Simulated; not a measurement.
## BN: polytypes and their gaps

Polytypes differ only in how the bilayers stack. How do gap and energy follow the share h of hexagonal layers?

Calculated with an electronic-structure code, r2SCAN, PAW files of the set soft_1, cutoff 600 eV, Fermi–Dirac smearing 0.02 eV, k-mesh 16×16×16, no spin polarisation, no spin-orbit coupling in one row; meshes follow the cell at fixed spacing.

```csv
polytype,h,atoms,space group,in-plane a (Å),gap (eV),lowest empty level,energy above the first row (meV a formula unit)
3C,0,2,F-43m,2.5518,4.995,"off Γ, indirect",0.0
8H,0.25,16,P6_3mc,2.5495,5.484,"off Γ, indirect",8.1
15R,0.4,10,R3m,2.5482,5.753,"off Γ, indirect",13.1
4H,0.5,8,P6_3mc,2.5473,6.070,"off Γ, indirect",16.4
9R,0.6667,6,R3m,2.5460,6.115,"off Γ, indirect",23.9
2H,1,4,P6_3mc,2.5433,5.744,"off Γ, indirect",38.6
```

**Question.** Estimate the gap at h = 0.3333, a row left out above.

The gap is fitted as a line in h, over h = 0, 0.25, 0.4 and 0.5. Rows of larger h or with the lowest empty level of another kind are set aside; among the rest its place may still shift.

A straight line through the 4 rows: the means are 0.2875 for h and 5.5755 for the gap, Σ(Δx)² = 0.1419 and ΣΔxΔy = 0.2954, so the slope is 0.2954/0.1419 = 2.0819 and the intercept 5.5755 − (2.0819)(0.2875) = 4.9769.

The line gives 5.671 eV. The run itself gives 5.747 eV, so the estimate misses by 0.076 eV, more than the largest misfit of the fitted rows (0.057 eV).

With the withheld row included, the lowest energy is at h = 0, and all rows lie within 38.6 meV a formula unit; the meshes differ from cell to cell, so differences of a meV or two aren't resolved. Semilocal functionals give gaps that are too small, and the error differs from valley to valley, so the order of close valleys can be wrong too.

Measured cost of this study's runs, whether or not they are used above (cell relaxation and bands, r2SCAN, BN, cutoff 600 eV), on shared hosts:

| atoms | k-mesh | hardware | wall time |
| --- | --- | --- | --- |
| 2 | 16×16×16 | 4 threads of Arm Neoverse V1 | 7 s |
| 16 | 15×15×2 | 4 threads of Arm Neoverse V2 | 67 s |
| 12 | 15×15×3 | 4 threads of Arm Neoverse V2 | 41 s |
| 10 | 15×15×15 | 4 threads of Arm Neoverse V2 | 3.6 min |
| 8 | 15×15×4 | 4 threads of Arm Neoverse N1 | 60 s |
| 6 | 15×15×15 | 4 threads of Arm Neoverse V2 | 90 s |
| 4 | 15×15×8 | 4 threads of Arm Neoverse V2 | 17 s |

[Logs are printed without paths, hosts, clocks, repeated set-up lines and the standing remarks that a program may print on its own settings, such as how far it seeks lower states.]
